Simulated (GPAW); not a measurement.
# STM contrast on 1T-IrS2 monolayer, part 2 of 2

Wanted: filled- and empty-state images of 1T-IrS2 monolayer, with its work function.

GPAW 26.7.0; GPAW, PAW setups; layer in a repeated cell with vacuum, relaxation of atoms and in-plane cell (the session's first sound run).

So far. Step 2 (Relaxation): The relaxation lowered the energy of the cell by 0.293 eV (energies extrapolated to zero smearing; the optimiser's log prints free energies). The largest force left on a free atom is 0.0029 eV/Å.

## (3) The slab's potential (continued)

Level of this step: GPAW, PAW setups; slab in vacuum (GPAW).

Tip height over the top atom over a1 and a2. Sample bias 0.5 V, constant current at the mean current 3.0 Å over the top atom.

Values in Å, 12 rows by 16 columns, each cell a mean:
```
2.83 2.86 2.91 2.97 3.01 3.04 3.06 3.07 3.07 3.06 3.03 3.00 2.95 2.90 2.85 2.82
2.87 2.93 2.98 3.02 3.06 3.10 3.12 3.12 3.11 3.08 3.04 3.00 2.95 2.90 2.86 2.85
2.95 3.00 3.04 3.08 3.12 3.15 3.15 3.15 3.13 3.09 3.04 3.00 2.95 2.90 2.88 2.90
2.99 3.04 3.08 3.12 3.15 3.16 3.16 3.15 3.12 3.07 3.03 2.98 2.94 2.91 2.91 2.94
3.02 3.06 3.11 3.14 3.15 3.16 3.15 3.12 3.08 3.04 3.00 2.96 2.93 2.92 2.94 2.98
3.03 3.06 3.10 3.13 3.14 3.13 3.11 3.07 3.03 3.00 2.97 2.93 2.92 2.93 2.96 2.99
3.03 3.05 3.07 3.08 3.08 3.07 3.05 3.02 2.99 2.96 2.92 2.90 2.91 2.93 2.96 2.99
3.01 3.02 3.03 3.03 3.03 3.02 3.00 2.97 2.94 2.92 2.90 2.89 2.91 2.93 2.96 2.98
2.96 2.96 2.97 2.96 2.96 2.95 2.94 2.93 2.91 2.90 2.90 2.90 2.91 2.92 2.94 2.94
2.90 2.90 2.90 2.90 2.91 2.91 2.92 2.93 2.93 2.93 2.93 2.93 2.92 2.92 2.91 2.90
2.83 2.83 2.84 2.87 2.90 2.93 2.95 2.97 2.98 2.98 2.97 2.96 2.93 2.91 2.87 2.85
2.81 2.82 2.85 2.89 2.94 2.97 3.00 3.01 3.02 3.02 3.00 2.98 2.94 2.90 2.85 2.82
```
Columns: a1 from 0 to 0.944; rows upwards: a2 from 0 to 0.944.

Local density of states summed over the bias window over a1 and a2. Sample bias 0.5 V, constant height 3.0 Å over the top atom.

Values in units of 1e-5 arbitrary, 12 rows by 16 columns, each cell a mean:
```
2.4 2.5 2.8 3.1 3.5 3.8 4.0 4.1 4.1 4.0 3.7 3.4 3.0 2.7 2.5 2.4
2.6 2.9 3.2 3.6 4.0 4.4 4.6 4.6 4.5 4.2 3.8 3.4 3.0 2.7 2.5 2.5
3.0 3.4 3.8 4.3 4.7 5.0 5.1 5.0 4.7 4.3 3.8 3.4 3.0 2.7 2.6 2.7
3.3 3.7 4.2 4.7 5.0 5.2 5.2 5.0 4.6 4.1 3.7 3.2 2.9 2.8 2.8 2.9
3.6 4.0 4.5 4.9 5.1 5.1 5.0 4.7 4.2 3.7 3.3 3.0 2.8 2.8 2.9 3.2
3.7 4.1 4.5 4.7 4.8 4.8 4.5 4.2 3.7 3.4 3.1 2.9 2.8 2.8 3.0 3.3
3.6 3.9 4.1 4.2 4.2 4.1 3.8 3.6 3.2 3.0 2.8 2.7 2.7 2.9 3.1 3.3
3.4 3.6 3.7 3.7 3.6 3.5 3.3 3.1 2.9 2.8 2.7 2.7 2.7 2.8 3.0 3.2
3.0 3.1 3.1 3.1 3.0 3.0 2.9 2.8 2.7 2.7 2.7 2.7 2.7 2.8 2.9 3.0
2.7 2.7 2.7 2.7 2.7 2.8 2.8 2.8 2.8 2.9 2.9 2.8 2.8 2.8 2.7 2.7
2.4 2.4 2.4 2.5 2.7 2.8 3.0 3.1 3.2 3.2 3.1 3.0 2.9 2.7 2.6 2.5
2.3 2.4 2.5 2.7 2.9 3.2 3.4 3.5 3.6 3.5 3.4 3.2 3.0 2.7 2.5 2.4
```
Columns: a1 from 0 to 0.944; rows upwards: a2 from 0 to 0.944.

The potential is flat to 3.6e-5 eV/Å where it is read, so the vacuum is wide enough.

## (4) A changed run

One more run, with changed settings.

Input file run.py:

```python
import json
import numpy as np
from ase import Atoms
from gpaw import GPAW, PW
from gpaw.external import ConstantElectricField

slab = Atoms(
    ['S', 'Ir', 'S'],
    positions=[
        [1.78125, 1.02840, 9.00000],
        [0.00000, 0.00000, 10.19387],
        [-0.00000, 2.05681, 11.38774]],
    cell=[[3.56251, -0.0, 0.0], [-1.78125, 3.08522, 0.0], [0.0, 0.0, 20.3877]],
    pbc=[True, True, False])

slab.calc = GPAW(mode=PW(400), xc='PBE', kpts={'size': (9, 9, 1), 'gamma': True},
                 occupations={'name': 'fermi-dirac', 'width': 0.05}, nbands='160%',
                 convergence={'density': 1e-05}, maxiter=75,
                 poissonsolver={'dipolelayer': 'xy'},
                 external=ConstantElectricField(1.5, [0, 0, 1]),
                 symmetry={'tolerance': 1e-3}, txt='slab.txt')
result = {}
energy = slab.get_potential_energy()
fermi = slab.calc.get_fermi_level()
v = slab.calc.get_electrostatic_potential().mean((0, 1)) - fermi
n = slab.calc.get_pseudo_density().mean((0, 1))
L = slab.cell[2, 2]
z = np.arange(len(v)) * L / len(v)
low, high = slab.positions[:, 2].min(), slab.positions[:, 2].max()
below, above = np.interp([low - 6.8, high + 6.8], z, v)
slopes = [np.interp(x, z, np.gradient(v, z)) for x in (low - 6.8, high + 6.8)]
eps = np.array([[slab.calc.get_eigenvalues(k, s) for k in range(len(slab.calc.get_ibz_k_points()))]
                for s in range(slab.calc.get_number_of_spins())]) - fermi
top, bottom = eps[eps < 0].max(), eps[eps > 0].min()
dipole = slab.get_dipole_moment()[2]
print(f'energy {energy:.4f} eV, Fermi level {fermi:.4f} eV, dipole {dipole:.5f} e A')
print(f'potential 6.8 A off the faces, from the Fermi level: lower {below:.4f} eV, upper {above:.4f} eV')
print(f'slope of the potential there: lower {slopes[0]:.5f}, upper {slopes[1]:.5f} eV/A')
print(f'nearest levels on the mesh: {top:.4f} and {bottom:.4f} eV')
print('magnetic moment', round(slab.get_magnetic_moment(), 3))
result.update(energy=energy, fermi=fermi, dipole=dipole, below=below, above=above, slopes=slopes, edges=[top, bottom],
              z=z.tolist(), v=v.tolist(), n=n.tolist(), positions=slab.positions.tolist(),
              forces=slab.get_forces(apply_constraint=False).tolist(), moments=slab.get_magnetic_moments().tolist())
json.dump(result, open('result.json', 'w'))
```

Launch:

```
$ OMP_NUM_THREADS=1 OPENBLAS_NUM_THREADS=1 python run.py
```

What it wrote:

```text
energy -18.5729 eV, Fermi level -3.7926 eV, dipole 0.65662 e A
potential 6.8 A off the faces, from the Fermi level: lower 13.0810 eV, upper 2.7004 eV
slope of the potential there: lower -0.48194, upper 0.01051 eV/A
nearest levels on the mesh: -0.0184 and 0.0920 eV
magnetic moment 0.0
```

Elapsed: 2.3 min, on 1 thread of Arm Neoverse V1, shared host; peak memory 0.27 GiB.

The run finished. A setting was moved off its sound value on purpose, so it serves as a test and not as the result.

The fault put into the input: a field far too strong (field = 1.5).

The two runs compared:

```
                     quantity  this run  sound run  difference
dipole along the normal (e·Å)   0.65662   4.519e-4       0.656
```

One result that differs is the dipole along the normal, 0.657 e·Å against 4.5e-4 e·Å.

## (5) Results

| Quantity | Value |
| --- | --- |
| work function, upper and lower face | 5.865 and 5.872 eV |
| dipole along the normal | 4.5e-4 e Å |
| corrugation at -0.5 V | 0.577 Å |
| corrugation at 0.5 V | 0.360 Å |

The corrugation at constant current is largest at -0.5 V, where the tip height varies by 0.58 Å over the cell. Negative sample bias images filled states, positive bias empty ones. The images are of Tersoff-Hamann type: an s-wave tip, no tip-sample forces, heights closer than in a microscope. The starting lattice was a guess from atomic radii; the relaxation moved it by 6 %. The small printed dipole stands for a step of -7.4 meV from the lower to the upper face, and the probes find -6.6 meV; values this small are near the numerical noise of both. The cell holds an odd number of electrons, so without spin polarisation it must come out metallic and without a moment, whatever its true state. The layer's cell and atoms come from the relaxation; spin-orbit coupling and temperature are left out.

[Logs are printed without paths, hosts, clocks, repeated set-up lines and the standing remarks that a program may print on its own settings, such as how far it seeks lower states.]

[Hosts, paths, dates, database ids (printed as entryN), source tags and the programs' standing remarks are cut or masked in the printed files.]
